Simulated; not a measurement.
# HfTa2 in the C11b ordering: electron–phonon coupling and resistivity

The plan: relax HfTa2 in the C11b ordering, check its phonons, and, if the lattice is stable, compute its Eliashberg function and ρ(T).

Method: DFT PBEsol, scalar-relativistic, plane waves, PAW.

The structure was built from a prototype and need not be the compound's stable phase.

## Step 1: The structure

The structure is tetragonal, space group I4/mmm (No. 139). Conventional cell: a = 3.395 Å, b = 3.395 Å, c = 10.186 Å, α = 90.00°, β = 90.00°, γ = 90.00°. Hf has 8 Ta at 2.94 Å nearest. Nearest to Ta lie 4 Hf at 2.94 Å and 4 Ta at 2.94 Å. Farther neighbours are not listed.

Structure file:

```cif
data_structure
_symmetry_space_group_name_H-M 'P 1'
_symmetry_Int_Tables_number 1
_cell_length_a 3.3953
_cell_length_b 3.3953
_cell_length_c 5.6305
_cell_angle_alpha 72.452
_cell_angle_beta 72.452
_cell_angle_gamma 90.000
_cell_volume 58.71
loop_
_atom_site_label
_atom_site_type_symbol
_atom_site_fract_x
_atom_site_fract_y
_atom_site_fract_z
_atom_site_occupancy
Hf1 Hf 0.00000 0.00000 0.00000 1
Ta2 Ta 0.66667 0.66667 0.66667 1
Ta3 Ta 0.33333 0.33333 0.33333 1
```

## Step 2: Rough relaxation

Large forces or a large pressure at the start call for a first relaxation with loose thresholds.

The input, input.yaml:

```yaml
crystal:
  lattice:
    - [3.3953, 0.0, 0.0]
    - [0.0, 3.3953, 0.0]
    - [1.69765, 1.69765, 5.09294]
  atoms:
    - { symbol: Hf, position: [0.0, 0.0, 0.0] }
    - { symbol: Ta, position: [0.66666667, 0.66666667, 0.66666667] }
    - { symbol: Ta, position: [0.33333333, 0.33333333, 0.33333333] }
kpoints:
  mp_grid: { grid: [6, 6, 6] }
hamiltonian:
  xc: pbesol
scf:
  occupations: { method: gaussian, width: 0.1 }
output:
  forces: true
  stress: true
  eigenvalues: true
relax:
  adjacent_minimum: "off"
  f_tol: 0.05
  max_steps: 80
  cell: { stress_tol: 0.5 }
```

On the command line:

```sh
$ dft run input.yaml --threads 4 --pin off --max-ram 8192MiB --backend cpu --events-out ev --progress --plain --runs-dir out
```

Numbers of over 12 decimals in the logs are rounded to 6 here.

Output:

```text
The last accepted step is kept in <dir> (removed where the run ends without a failure and the disk answers)
Engine: dft, aarch64-unknown-linux-gnu
Pseudopotentials: kind: paw
Pseudopotential: Hf, paw, valence charge 26, recommended cutoff 420 eV (normal), Hf.paw
Pseudopotential: Ta, paw, valence charge 13, recommended cutoff 420 eV (normal), Ta.paw
Functional definition: PBEsol
  exchange = pbesol_x
  correlation = pbesol_c
Crystal: 3 atoms, lattice volume = 58.712 Å³
Basis set: ecut = 420 eV, 1169 PW (Γ), exchange–correlation on 48×48×80 points (8 copies of the dense FFT grid, shifted against one another)
Bands: 32, of which v1, the nominal top of the filled ones, is band 26 counted from 1 (25 counted from 0)
Symmetry: 16 space group operations
Space group: I4/mmm (ITA 139), of the structure as read, at distance tolerance 3.9e-5 Å
k-points: 30 of 216
Non-local potential: Hf, projectors of the file, l = 0: 3, l = 1: 2, l = 2: 2, l = 3: 3
Non-local potential: Ta, projectors of the file, l = 0: 3, l = 1: 2, l = 2: 2, l = 3: 1
PAW form: soft (Blöchl's): semilocal exchange-correlation on the pseudo side does not see the compensation charge
PAW frozen core: Hf, regenerated for the run's functional, and the local potential with it (the file was generated under x = pbe(κ = 0.804, μ = 0.219515), c = pbe(β = 0.066725))
PAW frozen core: Ta, regenerated for the run's functional, and the local potential with it (the file was generated under x = pbe(κ = 0.804, μ = 0.219515), c = pbe(β = 0.066725))
PAW one-centre angular grid: Hf, 590 points (default); XC on 64 Gauss nodes
PAW one-centre angular grid: Ta, 590 points (default); XC on 64 Gauss nodes
Initial density: superposition of atomic densities (neutral atoms: chi_scale 0, normalization atom), corrected by the library's trained network
Initial wavefunctions: pseudopotential atomic-orbital guess
Functional: x = pbesol(κ = 0.804, μ = 0.123457), c = pbesol(β = 0.046)
SCF iter   1: F=—  HF=-35210.492088 eV  |F-HF|=—  |Δ(HF+E_count)|=         —  Δρ=4.50e-3  dr2=3.11e-2  ethr=1.77e-3  ⟨swp⟩=4.7  Hψ=3750  notcnv=0
preconditioner: auto → Kerker (q_TF=auto, 2.674 Å⁻¹)  [metal: Δε(μ)=0.004 eV  Ē_g=8.953 eV  σ=0.100 eV  W_gap=0.02  n_scr=24 (ndim 8)  ℏωp=25.6 eV  f_vac=0.000  D(μ)=6.76/eV (n_scr^D=110)]
SCF iter   2: F=—  HF=-35210.489018 eV  |F-HF|=—  |Δ(HF+E_count)|=   3.07e-3  Δρ=2.53e-3  dr2=9.40e-3  ethr=5.99e-5  ⟨swp⟩=1.2  Hψ=1221  notcnv=0
SCF iter   3: F=—  HF=-35210.487542 eV  |F-HF|=—  |Δ(HF+E_count)|=   1.48e-3  Δρ=3.06e-4  dr2=6.33e-5  ethr=1.81e-5  ⟨swp⟩=2.0  Hψ=1134  notcnv=0
SCF iter   4: F=—  HF=-35210.487545 eV  |F-HF|=—  |Δ(HF+E_count)|=   2.24e-6  Δρ=2.33e-4  dr2=2.93e-5  ethr=1.22e-7  ⟨swp⟩=2.0  Hψ=1655  notcnv=0
SCF iter   5: F=—  HF=-35210.487503 eV  |F-HF|=—  |Δ(HF+E_count)|=   4.13e-5  Δρ=2.45e-5  dr2=3.72e-7  ethr=5.64e-8  ⟨swp⟩=2.0  Hψ=1651  notcnv=0
SCF iter   6: F=—  HF=-35210.487503 eV  |F-HF|=—  |Δ(HF+E_count)|=   1.82e-7  Δρ=8.74e-6  dr2=3.97e-8  ethr=1.92e-10  ⟨swp⟩=7.3  Hψ=3999  notcnv=0
SCF iter   7: F=-35210.487503 eV  HF=-35210.487503 eV  |F-HF|=8.46e-9  |Δ(HF+E_count)|=   1.56e-8  Δρ=3.62e-6  dr2=4.65e-9  ethr=7.63e-11  ⟨swp⟩=3.9  Hψ=2778  notcnv=0
SCF 1 converged in 7 iterations: F = -35210.487503 eV  dr2 = 4.65e-9
  greatest PAW one-centre occupation: 1.000 electrons in one spin orbital (limit 2), on the Ta atom at site 2 (counted from 0), in its partial waves of l = 0
relax step   1: F+E_penalty+E_count = -35210.48750318 eV  Δ(F+E_penalty+E_count) = +0.000e0 eV  max|allowed force component| = 1.294e0 eV/Å  Δτ_max = 0.0000 Å  P = -7.080 GPa  Ω = 58.712 Å³  (7 SCF iters, dr2 threshold 1.00e-7 eV, accepted)
Crystal: 3 atoms, lattice volume = 53.255 Å³
Basis set: ecut = 420 eV, 1045 PW (Γ), exchange–correlation on 48×48×80 points (8 copies of the dense FFT grid, shifted against one another)
Initial density: handed on by an earlier stage of this run
Initial wavefunctions: those handed on with the density
SCF iter   1: F=—  HF=-35210.958712 eV  |F-HF|=—  |Δ(HF+E_count)|=         —  Δρ=3.44e-2  dr2=2.70e0  ethr=3.10e-3  ⟨swp⟩=7.6  Hψ=4521  notcnv=0
preconditioner: auto → Kerker (q_TF=auto, 2.717 Å⁻¹)  [metal: Δε(μ)=0.035 eV  Ē_g=13.052 eV  σ=0.100 eV  W_gap=0.19  n_scr=24 (ndim 8)  ℏωp=29.7 eV  f_vac=0.000  D(μ)=3.23/eV (n_scr^D=32)]
SCF iter   2: F=—  HF=-35210.634905 eV  |F-HF|=—  |Δ(HF+E_count)|=   3.24e-1  Δρ=1.54e-2  dr2=5.30e-1  ethr=3.10e-3  ⟨swp⟩=2.1  Hψ=1304  notcnv=0  defer=26
SCF iter   3: F=—  HF=-35210.559979 eV  |F-HF|=—  |Δ(HF+E_count)|=   7.49e-2  Δρ=4.94e-3  dr2=3.08e-2  ethr=1.02e-3  ⟨swp⟩=2.1  Hψ=1483  notcnv=0  defer=39
SCF iter   4: F=—  HF=-35210.540079 eV  |F-HF|=—  |Δ(HF+E_count)|=   1.99e-2  Δρ=3.07e-3  dr2=8.15e-3  ethr=5.92e-5  ⟨swp⟩=2.0  Hψ=1682  notcnv=0  defer=40
SCF iter   5: F=—  HF=-35210.537941 eV  |F-HF|=—  |Δ(HF+E_count)|=   2.14e-3  Δρ=7.00e-4  dr2=2.82e-4  ethr=1.57e-5  ⟨swp⟩=2.0  Hψ=1634  notcnv=0  defer=40
SCF iter   6: F=—  HF=-35210.537855 eV  |F-HF|=—  |Δ(HF+E_count)|=   8.63e-5  Δρ=1.56e-4  dr2=1.29e-5  ethr=5.42e-7  ⟨swp⟩=2.0  Hψ=1682  notcnv=0  defer=39
SCF iter   7: F=—  HF=-35210.537860 eV  |F-HF|=—  |Δ(HF+E_count)|=   5.35e-6  Δρ=5.11e-5  dr2=1.56e-6  ethr=2.48e-8  ⟨swp⟩=2.0  Hψ=1594  notcnv=0  defer=39
SCF iter   8: F=-35210.537859 eV  HF=-35210.537859 eV  |F-HF|=9.80e-8  |Δ(HF+E_count)|=   1.81e-6  Δρ=1.31e-5  dr2=1.19e-7  ethr=5.77e-10  ⟨swp⟩=9.7  Hψ=4310  notcnv=0
SCF 2 converged in 8 iterations: F = -35210.537859 eV  dr2 = 1.19e-7
relax step   2: F+E_penalty+E_count = -35210.53785856 eV  Δ(F+E_penalty+E_count) = -5.036e-2 eV  max|allowed force component| = 1.473e0 eV/Å  Δτ_max = 0.1950 Å  P = +14.840 GPa  Ω = 53.255 Å³  energy of the carried Pulay correction = +1.625e-3 eV  (8 SCF iters, dr2 threshold 3.00e-7 eV, accepted)
Crystal: 3 atoms, lattice volume = 57.607 Å³
Basis set: ecut = 420 eV, 1141 PW (Γ), exchange–correlation on 48×48×80 points (8 copies of the dense FFT grid, shifted against one another)
iter 1 solved again at ethr=1.57e-3 eV; its pass at ethr=3.10e-3 eV (dr2=8.18e-1 eV) is discarded
SCF iter   1: F=—  HF=-35210.849771 eV  |F-HF|=—  |Δ(HF+E_count)|=         —  Δρ=1.78e-2  dr2=8.14e-1  ethr=1.57e-3  ⟨swp⟩=1.0  Hψ=5250  notcnv=0
preconditioner: auto → Kerker (q_TF=auto, 2.682 Å⁻¹)  [metal: Δε(μ)=0.051 eV  Ē_g=9.321 eV  σ=0.100 eV  W_gap=0.27  n_scr=24 (ndim 8)  ℏωp=25.9 eV  f_vac=0.000  D(μ)=4.71/eV (n_scr^D=54)]
SCF iter   2: F=—  HF=-35210.759436 eV  |F-HF|=—  |Δ(HF+E_count)|=   9.03e-2  Δρ=6.65e-3  dr2=1.08e-1  ethr=1.57e-3  ⟨swp⟩=2.3  Hψ=1226  notcnv=0
SCF iter   3: F=—  HF=-35210.744065 eV  |F-HF|=—  |Δ(HF+E_count)|=   1.54e-2  Δρ=2.32e-3  dr2=9.24e-3  ethr=2.07e-4  ⟨swp⟩=2.0  Hψ=1285  notcnv=0
SCF iter   4: F=—  HF=-35210.741121 eV  |F-HF|=—  |Δ(HF+E_count)|=   2.94e-3  Δρ=1.46e-3  dr2=2.14e-3  ethr=1.78e-5  ⟨swp⟩=2.0  Hψ=1633  notcnv=0  defer=1
SCF iter   5: F=—  HF=-35210.740549 eV  |F-HF|=—  |Δ(HF+E_count)|=   5.72e-4  Δρ=2.96e-4  dr2=5.58e-5  ethr=4.11e-6  ⟨swp⟩=2.0  Hψ=1160  notcnv=0  defer=1
SCF iter   6: F=—  HF=-35210.740526 eV  |F-HF|=—  |Δ(HF+E_count)|=   2.34e-5  Δρ=8.12e-5  dr2=8.29e-6  ethr=1.07e-7  ⟨swp⟩=2.0  Hψ=1675  notcnv=0  defer=1
SCF iter   7: F=-35210.740524 eV  HF=-35210.740525 eV  |F-HF|=4.00e-7  |Δ(HF+E_count)|=   1.01e-6  Δρ=1.85e-5  dr2=2.46e-7  ethr=5.77e-10  ⟨swp⟩=4.7  Hψ=4432  notcnv=0
SCF 3 converged in 7 iterations: F = -35210.740524 eV  dr2 = 2.46e-7
relax step   3: F+E_penalty+E_count = -35210.74052419 eV  Δ(F+E_penalty+E_count) = -2.027e-1 eV  max|allowed force component| = 4.862e-1 eV/Å  Δτ_max = 0.0828 Å  P = -2.807 GPa  Ω = 57.607 Å³  energy of the carried Pulay correction = +3.167e-4 eV  (7 SCF iters, dr2 threshold 3.00e-7 eV, accepted)
[...]
relax step   4: F+E_penalty+E_count = -35210.76177584 eV  Δ(F+E_penalty+E_count) = -2.125e-2 eV  max|allowed force component| = 6.016e-2 eV/Å  Δτ_max = 0.0262 Å  P = -0.566 GPa  Ω = 57.060 Å³  energy of the carried Pulay correction = +4.758e-4 eV  (7 SCF iters, dr2 threshold 3.00e-7 eV, accepted)
[...]
relax step   5: F+E_penalty+E_count = -35210.76227821 eV  Δ(F+E_penalty+E_count) = -5.024e-4 eV  max|allowed force component| = 1.689e-3 eV/Å  Δτ_max = 0.0025 Å  P = +0.060 GPa  Ω = 56.872 Å³  energy of the carried Pulay correction = +5.307e-4 eV  (5 SCF iters, dr2 threshold 3.00e-7 eV, accepted)
Initial wavefunctions: pseudopotential atomic-orbital guess (no wavefunctions were taken with the density)
iter 1 solved again at ethr=4.30e-8 eV; its pass at ethr=3.10e-3 eV (dr2=2.24e-5 eV) is discarded
SCF iter   1: F=—  HF=-35210.761783 eV  |F-HF|=—  |Δ(HF+E_count)|=         —  Δρ=4.62e-5  dr2=2.16e-7  ethr=4.30e-8  ⟨swp⟩=3.6  Hψ=5924  notcnv=0
preconditioner: auto → Kerker (q_TF=auto, 2.688 Å⁻¹)  [metal: Δε(μ)=0.008 eV  Ē_g=9.185 eV  σ=0.100 eV  W_gap=0.05  n_scr=24 (ndim 8)  ℏωp=26.1 eV  f_vac=0.000  D(μ)=3.98/eV (n_scr^D=32)]
SCF iter   2: F=—  HF=-35210.761773 eV  |F-HF|=—  |Δ(HF+E_count)|=   1.01e-5  Δρ=2.67e-5  dr2=1.47e-7  ethr=4.14e-10  ⟨swp⟩=2.1  Hψ=1691  notcnv=0
SCF iter   3: F=—  HF=-35210.761773 eV  |F-HF|=—  |Δ(HF+E_count)|=   1.48e-8  Δρ=1.58e-5  dr2=2.90e-8  ethr=2.82e-10  ⟨swp⟩=2.0  Hψ=1402  notcnv=0
SCF iter   4: F=-35210.761773 eV  HF=-35210.761773 eV  |F-HF|=2.55e-10  |Δ(HF+E_count)|=   1.41e-8  Δρ=2.71e-6  dr2=1.43e-9  ethr=5.77e-12  ⟨swp⟩=2.8  Hψ=3774  notcnv=0
SCF 6 converged in 4 iterations: F = -35210.761773 eV  dr2 = 1.43e-9
relax step   6: F+E_penalty+E_count = -35210.76177304 eV  Δ(F+E_penalty+E_count) = +5.052e-4 eV  max|allowed force component| = 1.528e-3 eV/Å  Δτ_max = 0.0000 Å  P = +0.055 GPa  Ω = 56.872 Å³  stress off target by 1.61e-1 GPa  SCF on the basis re-selected at this cell (its energy is not comparable with the rows above)  (4 SCF iters)
basis re-selected at this cell: Δ(F+E_penalty+E_count) = +5.052e-4 eV, ΔP = -0.005 GPa vs the last step (what re-selecting the basis moved, of the pressure what is left beyond the Pulay correction that the steps carried, after the strain that the cell walked since its last selection, with what the two solves' SCF thresholds leave and, on support functions, any second-order correction that the steps lacked; it is no m [...]
SCF converged after 4 iterations
Free energy (F): -35210.761773 eV
Harris-Foulkes:  -35210.761773 eV  (|F-HF|=2.55e-10)
Internal energy: -35210.741890 eV  (E = F + TS)
E sigma→0 (E₀):  -35210.751832 eV
Entropy (-TS):   -0.019883 eV (-6.628 meV/atom)
Fermi energy:    19.400564 eV
--- Per-component energies (eV) ---
  E_band       = -148.328919
  E_kinetic    = 1159.240052
  E_local      = -6572.495358  (includes V_loc(G=0)·N_el)
  E_nonlocal   = -1202.278470
  E_hartree    = 2977.019795
  E_xc         = -732.269103
  E_vxc        = -674.357883  (∫ρ·V_xc dr)
  E_paw        = -23353.109314  (= ΣΔE_a)
  E_vpaw       = 1187.520943  (= ΣTr[D̂ρ^β])
  E_aug_tail   = 0.000306  (compensation charges beyond the density's cutoff)
  E_ewald      = -7488.528182
  E_core_change = 1.678385  (= ΣΔE_core)
  E_smearing   = -0.019883  (= −TS)
  E_closure    = 0.000000  (closes the sum)
  Σ components = -35210.761773   (vs F -35210.761773, Δ=0.00e0)
--- Forces (eV/Å), atoms counted from 1 ---
  atom   1  Hf    -0.00000000     0.00000000    -0.00000000
  atom   2  Ta    -0.00000000     0.00000000     0.00152797
  atom   3  Ta     0.00000000     0.00000000    -0.00152797
  max |Σ_I F_I| component: 2.17e-19 eV/Å
--- Stress (GPa, compression-positive) ---
        0.001717       0.000000      -0.000000
        0.000000       0.001717       0.000000
       -0.000000       0.000000       0.161252
  P = ⅓ Tr σ = 0.0549 GPa (0.549 kbar)
--- Band table (eV; the first three rows and the last of 30) ---
  k-point 0: bands = [... 22 lower, 16.9466, 17.8966, 19.9610, 20.4361, 20.4361, 21.7011, 21.7011, 22.4613, ... 2 higher]
  k-point 1: bands = [... 22 lower, 16.6581, 18.3973, 20.0425, 20.3910, 20.3910, 21.0815, 21.0815, 23.0781, ... 2 higher]
  k-point 2: bands = [... 22 lower, 16.1919, 19.4305, 20.2371, 20.3052, 20.3052, 20.5417, 20.5417, 22.1619, ... 2 higher]
  k-point 29: bands = [... 22 lower, 18.1820, 18.2692, 18.3962, 18.5850, 19.9230, 20.6133, 23.0487, 23.2940, ... 2 higher]
--- Relaxed structure (5 steps of the walk, 5 accepted, 1 SCFs on fresh bases) ---
  F+E_penalty+E_count = -35210.76177304 eV   max|allowed force component| = 1.528e-3 eV/Å   (the final SCF, on the basis selected at the relaxed cell)
  cell:  # Å, volume = 56.8718 Å³
    - [3.360598, 0, 0.0]
    - [0, 3.360598, 0.0]
    - [1.680299, 1.680299, 5.035747]
  atoms:
    - { symbol: Hf, position: [0, 0, 0.0] }
    - { symbol: Ta, position: [0.680499, 0.680499, 0.639001] }
    - { symbol: Ta, position: [0.319501, 0.319501, 0.360999] }
```

The job ended after 6.2 s (4 threads of Arm Neoverse V1, shared host; peak memory 0.41 GiB; 22 s of CPU time).

Relaxation path:

```
step  energy less that of the first step (eV)  largest force component (eV/Å)  pressure (GPa)  volume (Å³)
   1                                   0.0000                          1.2935           -7.08        58.71
   2                                  -0.0504                          1.4729           14.84        53.26
   3                                  -0.2530                          0.4862           -2.81        57.61
   4                                  -0.2743                          0.0602           -0.57        57.06
   5                                  -0.2748                          0.0017            0.06        56.87
  6*                                  -0.2743                          0.0015            0.05        56.87
```

Relaxation steps marked * repeat the geometry before them on a plane-wave basis chosen anew for their cell, so energy and pressure can jump there.

The run keeps the 16 symmetry operations that it works with, so distortions that break them were not tested.

```
conventional cell, symmetrised  before   after  change
                         a (Å)   3.395   3.361  -1.0 %
                         b (Å)   3.395   3.361  -1.0 %
                         c (Å)  10.186  10.071  -1.1 %
              volume (Å³/atom)   19.57   18.96  -3.1 %
```

The atoms that moved most (Å, as changes of fractional coordinates times the final cell):

```
atom     dx     dy      dz  length
 Ta3  0.000  0.000   0.139   0.139
 Ta2  0.000  0.000  -0.139   0.139
```

Final coordinates:

```xyz
3
Lattice="3.3606 0.0000 0.0000 0.0000 3.3606 0.0000 1.6803 1.6803 5.0357" Properties=species:S:1:pos:R:3 pbc="T T T"
Hf    0.0000    0.0000    0.0000
Ta    3.3606    3.3606    3.2178
Ta    1.6803    1.6803    1.8179
```

Numbers from this step:

```
pressure          : 0.05490 GPa
volume per atom   : 18.96 Å³
metallic on mesh  : yes
gap on the k-mesh : 0 eV
```

The largest force is now 0.0015 eV/Å and the largest stress component 0.16 GPa.

## Step 3: Relaxation

Lattice constant and positions set the bands and the force constants, so the cell is relaxed first.

input.yaml, the sections that differ from step 2:

```yaml
crystal:
  lattice:
    - [3.3605977927, 0.0, 0.0]
    - [0.0, 3.3605977927, 0.0]
    - [1.6802988964, 1.6802988964, 5.0357467585]
  atoms:
    - { symbol: Hf, position: [0.0, 0.0, 0.0] }
    - { symbol: Ta, position: [0.6804993664, 0.6804993664, 0.6390012672] }
    - { symbol: Ta, position: [0.3195006336, 0.3195006336, 0.3609987328] }
kpoints:
  mp_grid: { grid: [10, 10, 10] }
relax:
  adjacent_minimum: "off"
  f_tol: 0.005
  max_steps: 80
  cell: { stress_tol: 0.05 }
# hamiltonian, scf, output: as in step 2
```

Output:

```text
[the first part of the log is left out]
  E_paw        = -23353.131791  (= ΣΔE_a)
  E_vpaw       = 1187.451954  (= ΣTr[D̂ρ^β])
  E_aug_tail   = 0.000295  (compensation charges beyond the density's cutoff)
  E_ewald      = -7488.361411
  E_core_change = 1.678385  (= ΣΔE_core)
  E_smearing   = -0.018813  (= −TS)
  E_closure    = -0.000000  (closes the sum)
  Σ components = -35210.779400   (vs F -35210.779400, Δ=0.00e0)
--- Forces (eV/Å), atoms counted from 1 ---
  atom   1  Hf     0.00000000     0.00000000     0.00000000
[...]
0.000000       0.000000       0.024406
  P = ⅓ Tr σ = 0.0038 GPa (0.038 kbar)
--- Band table (eV; the first three rows and the last of 102) ---
[...]
--- Relaxed structure (4 steps of the walk, 4 accepted, 1 SCFs on fresh bases) ---
[...]
cell:  # Å, volume = 56.7974 Å³
    - [3.341709, 0, -1.6589862259293814e-11]
    - [0, 3.341709, -1.6589858778447212e-11]
    - [1.670855, 1.670855, 5.086176]
  atoms:
    - { symbol: Hf, position: [0, 0, 1.1482729104335988e-19] }
    - { symbol: Ta, position: [0.679783, 0.679783, 0.640435] }
    - { symbol: Ta, position: [0.320217, 0.320217, 0.359565] }
```

It took 14 s on 4 threads; peak memory 0.49 GiB.

Relaxation path:

```
step  energy less that of the first step (eV)  largest force component (eV/Å)  pressure (GPa)  volume (Å³)
   1                                   0.0000                          0.0685            0.04        56.87
   2                                  -0.0025                          0.0674           -0.09        56.78
   3                                  -0.0028                          0.0271            0.03        56.81
   4                                  -0.0028                          0.0001            0.00        56.80
   5                                  -0.0028                          0.0002            0.00        56.80
```

The log counts 1 steps on a newly chosen plane-wave basis, not all of them marked here; energy and pressure can jump at such steps.

```
conventional cell, symmetrised  before   after  change
                         a (Å)   3.361   3.342  -0.6 %
                         b (Å)   3.361   3.342  -0.6 %
                         c (Å)  10.071  10.172  +1.0 %
              volume (Å³/atom)   18.96   18.93  -0.1 %
```

Final coordinates:

```xyz
3
Lattice="3.3417 0.0000 0.0000 0.0000 3.3417 0.0000 1.6709 1.6709 5.0862" Properties=species:S:1:pos:R:3 pbc="T T T"
Hf    0.0000    0.0000    0.0000
Ta    3.3417    3.3417    3.2574
Ta    1.6709    1.6709    1.8288
```

This step gave:

* pressure: 0.003805 GPa
* volume per atom: 18.93 Å³

The largest force is now 2.5e-4 eV/Å and the largest stress component 0.024 GPa.

(Part 1 of 5 ends here.)

[Logs are printed without paths, hosts, clocks, repeated set-up lines and the standing remarks that a program may print on its own settings, such as how far it seeks lower states.]

[Hosts, paths, dates, database ids (printed as entryN), source tags and the programs' standing remarks are cut or masked in the printed files.]
